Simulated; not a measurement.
# Which settings matter for the resistivity of Lu (P6_3/mmc), part 2 of 7

Wanted: the sensitivity of the electron–phonon results for Lu (P6_3/mmc) to each numerical setting, wrong inputs included. The first relaxation steps of the session are not shown, so no cell shown is the starting entry, unless a step says so.

DFT PBE, scalar-relativistic, plane waves, PAW.

So far. Step 2 (Tight relaxation): The largest force is now zero by symmetry and the largest stress component 0.0070 GPa, small enough for phonons.

### 3. Electron–phonon run: k mesh 12×12×6 (continued)

Some points of the scattering mesh along the symmetry lines, up to three branches each (those of largest λ), at most 39 rows; the frequencies are those of the scattering step, which can differ from the solved and plainly interpolated ones; single rows converge slowly. Mode couplings:

```tsv
q1	q2	q3	branch	ħω (meV)	λ_q	half width (meV)
0.3333	0	0	1	6.69	0.0906	0.0212
0.3333	0	0	2	7.06	0.101	0.0263
0.3333	0	0	5	12.02	0.128	0.0967
0.3333	0.3333	0	1	10.84	0.14	0.0863
0.3333	0.3333	0	2	10.84	0.14	0.0863
0.3333	0.3333	0	6	13.22	0.115	0.105
0	0	0.125	3	2.79	0.18	0.00733
0	0	0.125	4	8.32	0.0987	0.0357
0	0	0.125	5	8.32	0.0987	0.0357
0.0833	0	0.5	3	6.62	0.0496	0.0114
0.0833	0	0.5	5	10.39	0.0676	0.0382
0.0833	0	0.5	6	10.39	0.0676	0.0382
0.4167	0	0.5	1	8.23	0.153	0.0543
0.4167	0	0.5	2	8.23	0.153	0.0543
0.4167	0	0.5	5	12.63	0.0771	0.0642
0.25	0.25	0.5	1	6.86	0.218	0.0536
0.25	0.25	0.5	2	6.86	0.218	0.0536
0.25	0.25	0.5	3	11.02	0.0693	0.044
0.5	0	0.375	1	7.66	0.181	0.0555
0.5	0	0.375	3	9.13	0.165	0.0717
0.5	0	0.375	5	12.28	0.11	0.0869
0.3333	0.3333	0.5	1	6.87	0.237	0.0586
0.3333	0.3333	0.5	2	6.87	0.237	0.0586
0.3333	0.3333	0.5	5	12.27	0.0898	0.0707
0.3333	0.3333	0	1	10.84	0.14	0.0863
0.3333	0.3333	0	2	10.84	0.14	0.0863
0.3333	0.3333	0	6	13.22	0.115	0.105
```

Largest shares of lambda; single rows converge slowly. Strongest modes:

```tsv
q1	q2	q3	star	branch	ħω (meV)	λ_q	half width (meV)
0.25	0.3333	0.375	24	1	6.89	0.2352	0.05838
0.1667	0.3333	0.375	24	1	6.773	0.223	0.0535
0.25	0.3333	0.375	24	2	7.423	0.2191	0.06314
0.08333	0.4167	0.375	24	1	7.216	0.1951	0.05313
0.08333	0.3333	0.25	24	1	6.756	0.1936	0.04622
0.1667	0.3333	0.25	24	1	7.081	0.1913	0.05016
0.08333	0.3333	0.375	24	1	7.044	0.1848	0.04794
0.1667	0.25	0.25	24	1	6.615	0.1845	0.04222
```

300 K. The cumulative share of the conductivity by mean free path:

```tsv
mean free path (nm)	along x	along z
1	0.00300	0.00634
1.12	0.00332	0.0103
1.26	0.00578	0.0185
1.41	0.0122	0.0276
1.58	0.0795	0.0644
1.78	0.101	0.0889
2.00	0.152	0.228
2.24	0.333	0.371
2.51	0.595	0.575
2.82	0.674	0.745
3.16	0.764	0.802
3.55	0.784	0.875
3.98	0.869	0.930
4.47	0.997	0.998
```

Resistivity by mesh:

```tsv
mesh	T (K)	mean rho (μΩ cm)
12x12x8	20	0.3464
12x12x8	300	48.27
12x12x8	800	134.2
6x6x4	20	0.3956
6x6x4	300	59.23
6x6x4	800	157.8
```

Harmonic mean-square displacement, third of the trace. U eq, by row:

```tsv
T (K)	Lu1 U_eq (Å²)	Lu2 U_eq (Å²)
0	0.00131	0.00131
100	0.00313	0.00313
300	0.0088	0.0088
600	0.01749	0.01749
```

No LO-TO term; unit eigenvectors of the mass-weighted matrix. Modes at Γ:

```tsv
mode	frequency (cm⁻¹)	symmetry
1	0.0	unnamed
2	0.0	unnamed
3	0.0	unnamed
4	69.3	E2g
5	69.3	E2g
6	120.9	B1g
```

Displacements in mode 5 (69.3 cm⁻¹), the largest set to 1:
```
Lu1  1.00  0.00  0.00
Lu2 -1.00  0.00  0.00
```

Displacements in mode 6 (120.9 cm⁻¹), the largest set to 1:
```
Lu1  0.00  0.00  1.00
Lu2  0.00  0.00 -1.00
```

Some states were left unconverged by the eigensolver. By its own test the run is not converged in the mesh. λ = 0.531 and 48.3 μΩ cm at 300 K. The run's own test puts 37 % between its two finest meshes on the component of the resistivity at 300 K that moves most, so it is not converged.

### 4. Coupling and resistivity: k mesh 6×6×4

The k mesh carries the ground state and the response; it alone departs from the middle rung (q 3×3×2, k 9×9×4, scattering 12×12×8, Methfessel–Paxton 0.2 eV or Gaussian 0.15 eV for a magnet, default cutoff).

Input file input.yaml:

```yaml
crystal:
  lattice:
    - [3.5047618326, 0.0, 0.0]
    - [-1.7523809163, 3.0352127812, 0.0]
    - [0.0, 0.0, 5.4630268267]
  atoms:
    - { symbol: Lu, position: [0.3333333333, 0.6666666667, 0.25] }
    - { symbol: Lu, position: [0.6666666667, 0.3333333333, 0.75] }
kpoints:
  mp_grid: { grid: [6, 6, 4] }
hamiltonian:
  xc: pbe
scf:
  occupations: { method: methfessel_paxton, width: 0.2 }
output:
  eigenvalues: true
phonons:
  method: dfpt
  qmesh: [3, 3, 2]
  temperatures: { t_max: 1000, t_step: 50 }
  qpath:
    path:
      - [[0.0, 0.0, 0.0], [0.5, 0.0, 0.0], [0.33333333, 0.33333333, 0.0], [0.0, 0.0, 0.0], [0.0, 0.0, 0.5], [0.5, 0.0, 0.5], [0.33333333, 0.33333333, 0.5], [0.0, 0.0, 0.5]]
      - [[0.5, 0.0, 0.5], [0.5, 0.0, 0.0]]
      - [[0.33333333, 0.33333333, 0.5], [0.33333333, 0.33333333, 0.0]]
    npoints: 10
  electrical_resistivity:
    mesh: [12, 12, 8]
    temperatures: [20.0, 50.0, 80.0, 100.0, 150.0, 200.0, 273.0, 300.0, 400.0, 500.0, 600.0, 800.0]
  superconductivity: { mesh: [12, 12, 8], eliashberg_equations: false }
```

The mesh is coarser, and so cheaper.

Launch:

```
dft run input.yaml --threads 4 --pin off --max-ram 10240MiB --backend cpu --events-out ev --progress --plain --runs-dir out
```

Numbers of over 12 decimals in the logs are rounded to 6 here.

What it wrote:

```text
[...]
Crystal: 2 atoms, lattice volume = 58.114 Å³
Basis set: ecut = 420 eV, 1105 PW (Γ), exchange–correlation on 48×48×80 points (8 copies of the dense FFT grid, shifted against one another)
Bands: 31, of which v1, the nominal top of the filled ones, is band 25 counted from 1 (24 counted from 0)
Symmetry: 24 space group operations
k-points: 21 of 144
[...]
SCF iter   1: F=—  HF=-29464.881759 eV  |F-HF|=—  |Δ(HF+E_count)|=         —  Δρ=2.20e-3  dr2=2.12e-3  ethr=1.77e-3  ⟨swp⟩=5.2  Hψ=2715  notcnv=0
[...]
SCF iter  10: F=-29464.874234 eV  HF=-29464.874234 eV  |F-HF|=0.00e0  |Δ(HF+E_count)|=  5.53e-10  S|Δr|=    0.00e0  Δρ=1.10e-7  dr2=5.01e-12  ethr=1.00e-12  ⟨swp⟩=13.5  Hψ=5122  notcnv=0
SCF 1 converged in 10 iterations: F = -29464.874234 eV  dr2 = 5.01e-12
[...]
SCF iter   1: F=—  HF=-29464.881759 eV  |F-HF|=—  |Δ(HF+E_count)|=         —  Δρ=2.20e-3  dr2=2.12e-3  ethr=1.77e-3  ⟨swp⟩=5.2  Hψ=2715  notcnv=0
[...]
SCF iter  10: F=-29464.874234 eV  HF=-29464.874234 eV  |F-HF|=7.28e-12  |Δ(HF+E_count)|=  5.53e-10  S|Δr|=    0.00e0  Δρ=1.10e-7  dr2=5.01e-12  ethr=1.00e-12  ⟨swp⟩=5.8  Hψ=2882  notcnv=0
SCF 2 converged in 10 iterations: F = -29464.874234 eV  dr2 = 5.01e-12
[...]
SCF converged after 10 iterations
[...]
Free energy (F): -29464.874234 eV
[...]
Internal energy: -29464.879860 eV  (E = F + TS)
E sigma→0 (E₀):  -29464.875641 eV
Entropy (-TS):   0.005626 eV (2.813 meV/atom)
Fermi energy:    13.794687 eV
[...]
--- Band table (eV; the first three rows and the last of 21) ---
  k-point 0: bands = [... 21 lower, 8.9062, 8.9105, 11.3611, 14.4387, 15.9360, 15.9360, 16.3919, 16.6818, ... 2 higher]
  k-point 1: bands = [... 21 lower, 8.9068, 8.9099, 10.7822, 14.4107, 15.7588, 15.7588, 15.9264, 16.3171, ... 2 higher]
  k-point 2: bands = [... 21 lower, 8.9084, 9.3944, 9.3944, 14.9859, 14.9859, 15.8382, 15.8382, 15.8382, ... 2 higher]
  k-point 20: bands = [... 21 lower, 8.8874, 13.1641, 13.1641, 13.2852, 13.2852, 14.1160, 14.1160, 17.1521, ... 2 higher]
[...]
ASR residual: 1.204e-4 → 0.000e0 eV/Å²; symmetrization residual: 2.728e-11 eV/Å²
  ASR residual per site (eV/Å²): 1.20e-4 1.20e-4
  Γ frequencies (cm⁻¹): 0.00 0.00 0.00 70.23 70.23 124.72
--- Phonons (arbitrary-q DFPT): 6 irreducible q on the 3×3×2 mesh ---
[...]
interpolated dispersion: 93 rows × 6 modes
[...]
--- Electrical resistivity: potentials and phonons of a 3×3×2 supercell ---
[...]
at the Fermi level of each mesh (of a tensor a third of its trace):
[...]
12×12×8                     1.6669              4.0802    0.5360    0.6052           8.827
          6×6×4                     1.5448              3.4432    0.4969    0.5929           8.932
  resistivity on the deck's mesh, µΩ·cm:
[...]
20.00     3.4752e-1              no     4.2799e-1     4.2799e-1     1.8658e-1       5.7542e-1         3.7664e-1
     50.00      5.2048e0              no      6.3911e0      6.3911e0      2.8322e0        5.8021e0          4.9061e0
     80.00      1.1033e1              no      1.3576e1      1.3576e1      5.9472e0        1.1625e1          1.0233e1
    100.00      1.4692e1              no      1.8082e1      1.8082e1      7.9129e0        1.5357e1          1.3596e1
    150.00      2.3403e1              no      2.8784e1      2.8784e1      1.2640e1        2.4365e1          2.1623e1
    200.00      3.1850e1              no      3.9132e1      3.9132e1      1.7287e1        3.3178e1          2.9422e1
    273.00      4.4098e1              no      5.4092e1      5.4092e1      2.4108e1        4.6054e1          4.0745e1
    300.00      4.8645e1              no      5.9638e1      5.9638e1      2.6660e1        5.0864e1          4.4951e1
    400.00      6.5652e1              no      8.0337e1      8.0337e1      3.6280e1        6.8986e1          6.0686e1
    500.00      8.2901e1              no      1.0126e2      1.0126e2      4.6174e1        8.7553e1          7.6619e1
    600.00      1.0031e2              no      1.2230e2      1.2230e2      5.6318e1        1.0645e2          9.2661e1
    800.00      1.3525e2              no      1.6426e2      1.6426e2      7.7232e1        1.4482e2          1.2469e2
[...]
vibrations of 18 cells: unjudged by the run; compare a larger repeat
[...]
--- Superconductivity: potentials and phonons of a 3×3×2 supercell ---
[...]
mesh         λ    ħω_log (meV)  μ* declared at (meV)
        12×12×8    0.5360           8.827                9.497
          6×6×4    0.4969           8.932                9.587
  λ by the species' shares of the modes' patterns: Lu 0.5360
[...]
0.08      2.069         2.120             -             -             -             -              -
      0.10      1.618         1.654             -             -             -             -              -
      0.12      1.221         1.247             -             -             -             -              -
      0.13      1.045         1.066             -             -             -             -              -
      0.14      0.884         0.901             -             -             -             -              -
      0.16      0.606         0.617             -             -             -             -              -
      0.20      0.228         0.231             -             -             -             -              -
[...]
vibrations of 18 cells: unjudged by the run; compare a larger repeat
[...]
```

Run time: 4.2 min. Hardware: 4 threads of Arm Neoverse V2, shared host; peak memory 4.9 GiB.

Numbers from this step:

```
zero point energy                                 : 0.03086 eV/cell
highest frequency, solved or plainly interpolated : 124.7 cm⁻¹
Debye temperature (second moment)                 : 159 K
resistivity at 300 K                              : 48.65 μΩ cm, mean of the axes
coupling constant λ                               : 0.536
density of states at the Fermi level              : 1.667 states/eV a spin and cell
log mean phonon energy ħω_log                     : 8.827 meV
transport coupling constant λ_tr                  : 0.6033, 0.6033, 0.609 (xx, yy, zz)
Drude plasma energy                               : 3.408, 3.408, 5.169 eV (xx, yy, zz)
resistivity times mean free path                  : 14.72, 14.72, 6.146 × 10⁻¹⁶ Ω m² (xx, yy, zz)
second-moment phonon energy ħω₂                   : 9.497 meV
coupling λ by branch                              : 0.135, 0.11, 0.0817, 0.0808, 0.0757, 0.0522 (branches by rank of frequency)
```

Some points of the scattering mesh along the symmetry lines, up to three branches each (those of largest λ), at most 39 rows; the frequencies are those of the scattering step, which can differ from the solved and plainly interpolated ones; single rows converge slowly. Mode couplings:

```tsv
q1	q2	q3	branch	ħω (meV)	λ_q	half width (meV)
0.3333	0	0	1	6.6	0.0931	0.0213
0.3333	0	0	2	7.11	0.0996	0.0264
0.3333	0	0	5	11.97	0.133	0.0994
0.3333	0.3333	0	1	10.76	0.15	0.0907
0.3333	0.3333	0	2	10.76	0.15	0.0907
0.3333	0.3333	0	6	13.15	0.118	0.107
0	0	0.125	3	2.86	0.161	0.00693
0	0	0.125	4	8.32	0.0988	0.0359
0	0	0.125	5	8.32	0.0988	0.0359
0.0833	0	0.5	3	6.61	0.0502	0.0115
0.0833	0	0.5	5	10.43	0.0691	0.0394
0.0833	0	0.5	6	10.43	0.0691	0.0394
0.4167	0	0.5	1	8.27	0.15	0.0538
0.4167	0	0.5	2	8.27	0.15	0.0538
0.4167	0	0.5	5	12.6	0.0798	0.0663
0.25	0.25	0.5	1	6.87	0.217	0.0535
0.25	0.25	0.5	2	6.87	0.217	0.0535
0.25	0.25	0.5	3	10.97	0.0701	0.0442
0.5	0	0.375	1	7.7	0.179	0.0556
0.5	0	0.375	3	9.18	0.159	0.07
0.5	0	0.375	5	12.25	0.116	0.0909
0.3333	0.3333	0.5	1	6.88	0.237	0.0586
0.3333	0.3333	0.5	2	6.88	0.237	0.0586
0.3333	0.3333	0.5	5	12.26	0.0921	0.0725
0.3333	0.3333	0	1	10.76	0.15	0.0907
0.3333	0.3333	0	2	10.76	0.15	0.0907
0.3333	0.3333	0	6	13.15	0.118	0.107
```

Some states were left unconverged by the eigensolver. By its own test the run is not converged in the mesh. λ = 0.536 and 48.6 μΩ cm at 300 K, against 0.531 and 48.3 in the run with k mesh 12×12×6 (+1.0 % and +0.8 %).

### 5. Electron–phonon run: scattering mesh 18×18×12

Changes to input.yaml since step 4:

```diff
@@ -9,3 +9,3 @@
 kpoints:
-  mp_grid: { grid: [6, 6, 4] }
+  mp_grid: { grid: [9, 9, 4] }
 hamiltonian:
@@ -27,4 +27,4 @@
   electrical_resistivity:
-    mesh: [12, 12, 8]
+    mesh: [18, 18, 12]
     temperatures: [20.0, 50.0, 80.0, 100.0, 150.0, 200.0, 273.0, 300.0, 400.0, 500.0, 600.0, 800.0]
-  superconductivity: { mesh: [12, 12, 8], eliashberg_equations: false }
+  superconductivity: { mesh: [18, 18, 12], eliashberg_equations: false }
```

What it wrote:

```text
[...]
Crystal: 2 atoms, lattice volume = 58.114 Å³
Basis set: ecut = 420 eV, 1105 PW (Γ), exchange–correlation on 48×48×80 points (8 copies of the dense FFT grid, shifted against one another)
Bands: 31, of which v1, the nominal top of the filled ones, is band 25 counted from 1 (24 counted from 0)
Symmetry: 24 space group operations
k-points: 36 of 324
[...]
SCF iter   1: F=—  HF=-29464.871125 eV  |F-HF|=—  |Δ(HF+E_count)|=         —  Δρ=2.10e-3  dr2=1.84e-3  ethr=1.77e-3  ⟨swp⟩=5.2  Hψ=4674  notcnv=0
[...]
SCF iter  10: F=-29464.863377 eV  HF=-29464.863377 eV  |F-HF|=1.82e-11  |Δ(HF+E_count)|=  9.82e-11  S|Δr|=    0.00e0  Δρ=1.30e-7  dr2=7.20e-12  ethr=1.00e-12  ⟨swp⟩=13.4  Hψ=8727  notcnv=0
SCF 1 converged in 10 iterations: F = -29464.863377 eV  dr2 = 7.20e-12
[...]
SCF iter   1: F=—  HF=-29464.871125 eV  |F-HF|=—  |Δ(HF+E_count)|=         —  Δρ=2.10e-3  dr2=1.84e-3  ethr=1.77e-3  ⟨swp⟩=5.2  Hψ=4674  notcnv=0
[...]
SCF iter  10: F=-29464.863377 eV  HF=-29464.863377 eV  |F-HF|=1.82e-11  |Δ(HF+E_count)|=  9.82e-11  S|Δr|=    0.00e0  Δρ=1.30e-7  dr2=7.17e-12  ethr=1.00e-12  ⟨swp⟩=5.0  Hψ=4476  notcnv=0
SCF 2 converged in 10 iterations: F = -29464.863377 eV  dr2 = 7.17e-12
[...]
SCF converged after 10 iterations
[...]
Free energy (F): -29464.863377 eV
[...]
Internal energy: -29464.868591 eV  (E = F + TS)
E sigma→0 (E₀):  -29464.864680 eV
Entropy (-TS):   0.005214 eV (2.607 meV/atom)
Fermi energy:    13.759352 eV
[...]
--- Band table (eV; the first three rows and the last of 36) ---
  k-point 0: bands = [... 21 lower, 8.9078, 8.9121, 11.3617, 14.4380, 15.9374, 15.9374, 16.3911, 16.6832, ... 2 higher]
  k-point 1: bands = [... 21 lower, 8.9084, 8.9114, 10.7829, 14.4095, 15.7599, 15.7599, 15.9254, 16.3183, ... 2 higher]
  k-point 2: bands = [... 21 lower, 8.9099, 9.3948, 9.3948, 14.9847, 14.9847, 15.8392, 15.8392, 15.8392, ... 2 higher]
  k-point 35: bands = [... 21 lower, 8.8889, 13.1629, 13.1629, 13.2864, 13.2864, 14.1158, 14.1158, 17.1533, ... 2 higher]
[...]
ASR residual: 1.040e-4 → 0.000e0 eV/Å²; symmetrization residual: 1.141e-10 eV/Å²
  ASR residual per site (eV/Å²): 1.04e-4 1.04e-4
  Γ frequencies (cm⁻¹): 0.00 0.00 0.00 75.37 75.37 122.83
--- Phonons (arbitrary-q DFPT): 6 irreducible q on the 3×3×2 mesh ---
[...]
interpolated dispersion: 93 rows × 6 modes
[...]
--- Electrical resistivity: potentials and phonons of a 3×3×2 supercell ---
[...]
at the Fermi level of each mesh (of a tensor a third of its trace):
[...]
18×18×12                     1.6715              4.0766    0.5385    0.6062           8.820
          9×9×6                     1.5945              3.9477    0.5152    0.5936           8.842
  resistivity on the deck's mesh, µΩ·cm:
[...]
20.00     3.4081e-1              no     4.1389e-1     4.1389e-1     1.9466e-1       5.6834e-1         3.6994e-1
     50.00      5.1424e0              no      6.2495e0      6.2495e0      2.9282e0        5.7295e0          4.8228e0
     80.00      1.0916e1              no      1.3302e1      1.3302e1      6.1438e0        1.1484e1          1.0075e1
    100.00      1.4547e1              no      1.7737e1      1.7737e1      8.1686e0        1.5178e1          1.3397e1
    150.00      2.3216e1              no      2.8317e1      2.8317e1      1.3013e1        2.4122e1          2.1351e1
    200.00      3.1642e1              no      3.8593e1      3.8593e1      1.7741e1        3.2890e1          2.9096e1
    273.00      4.3825e1              no      5.3421e1      5.3421e1      2.4634e1        4.5660e1          4.0311e1
    300.00      4.8325e1              no      5.8887e1      5.8887e1      2.7201e1        5.0406e1          4.4458e1
    400.00      6.5033e1              no      7.9126e1      7.9126e1      3.6847e1        6.8162e1          5.9869e1
    500.00      8.1820e1              no      9.9360e1      9.9360e1      4.6740e1        8.6206e1          7.5359e1
    600.00      9.8656e1              no      1.1954e2      1.1954e2      5.6880e1        1.0448e2          9.0882e1
    800.00      1.3232e2              no      1.5955e2      1.5955e2      7.7865e1        1.4143e2          1.2179e2
[...]
Hall coefficient in a weak field at 20 K (a third of the trace): -4.482e-11 m³/C (as a tensor it moves by 27.3 % between the two finest meshes); by each state's relaxation time: -5.755e-11 m³/C; by a constant relaxation time: -3.590e-11 m³/C
[...]
vibrations of 18 cells: unjudged by the run; compare a larger repeat
[...]
--- Superconductivity: potentials and phonons of a 3×3×2 supercell ---
[...]
mesh         λ    ħω_log (meV)  μ* declared at (meV)
       18×18×12    0.5385           8.820                9.494
          9×9×6    0.5152           8.842                9.502
  λ by the species' shares of the modes' patterns: Lu 0.5385
[...]
0.08      2.097         2.149             -             -             -             -              -
      0.10      1.643         1.681             -             -             -             -              -
      0.12      1.244         1.270             -             -             -             -              -
      0.13      1.066         1.087             -             -             -             -              -
      0.14      0.903         0.920             -             -             -             -              -
      0.16      0.621         0.633             -             -             -             -              -
      0.20      0.236         0.240             -             -             -             -              -
[...]
vibrations of 18 cells: unjudged by the run; compare a larger repeat
[...]
```

Run time: 5.9 min. Hardware: 4 threads; peak memory 4.9 GiB; 23 min of CPU time.

Numbers from this step:

```yaml
zero_point_energy: 0.03084 eV/cell
highest_frequency_solved_or_plainly_interpolated: 122.8 cm⁻¹
resistivity_at_300_k: 48.33 μΩ cm, mean of the axes
coupling_constant_lambda: 0.5385
density_of_states_at_the_fermi_level: 1.672 states/eV a spin and cell
log_mean_phonon_energy_omega_log: 8.82 meV
transport_coupling_constant_lambda_tr: 0.603, 0.603, 0.6125 (xx, yy, zz)
drude_plasma_energy: 3.449, 3.449, 5.106 eV (xx, yy, zz)
resistivity_times_mean_free_path: 14.51, 14.51, 6.141 × 10⁻¹⁶ Ω m² (xx, yy, zz)
second_moment_phonon_energy_omega: 9.494 meV
coupling_lambda_by_branch: 0.136, 0.111, 0.0833, 0.0814, 0.076, 0.0506 (branches by rank of frequency)
```

The Eliashberg function α²F has structure finer than the step of the table below, so its rows give means over 0.5 meV, whole bins alone (the curve runs from 0.059 to 15.1 meV). Peaks (meV: height): α²F 6.92: 0.544, 10.58: 0.340, 12.47: 0.658; α²F tr 6.92: 0.686, 10.58: 0.411, 12.47: 0.847.

Table of Eliashberg function α²F by phonon energy; means over each step:

```tsv
phonon energy (meV)	α²F	α²F tr
0.5	0	0
1.0	1.4e-4	1.4e-5
1.5	7.8e-4	1.5e-4
2.0	0.00186	4.5e-4
2.5	0.00329	0.00109
3.0	0.00553	0.00241
3.5	0.00902	0.00476
4.0	0.0142	0.00837
4.5	0.0212	0.0136
5.0	0.0302	0.0211
5.5	0.0435	0.0331
6.0	0.0671	0.0568
6.5	0.148	0.157
7.0	0.462	0.577
7.5	0.411	0.500
8.0	0.312	0.376
8.5	0.291	0.316
9.0	0.264	0.255
9.5	0.302	0.323
10.0	0.320	0.367
10.5	0.332	0.394
11.0	0.309	0.348
11.5	0.291	0.337
12.0	0.281	0.324
12.5	0.512	0.644
13.0	0.293	0.357
13.5	0.133	0.153
14.0	0.0525	0.0527
14.5	0.0259	0.0243
```

By its own test the run is not converged in the mesh. λ = 0.538 and 48.3 μΩ cm at 300 K, against 0.531 and 48.3 in the run with k mesh 12×12×6 (+1.4 % and +0.1 %). Other meshes differ between these two runs as well, so not all of this comes from the named setting.

[end of part 2 of 7]

[Logs are printed without paths, hosts, clocks, repeated set-up lines and the standing remarks that a program may print on its own settings, such as how far it seeks lower states.]

[Hosts, paths, dates, database ids (printed as entryN), source tags and the programs' standing remarks are cut or masked in the printed files.]
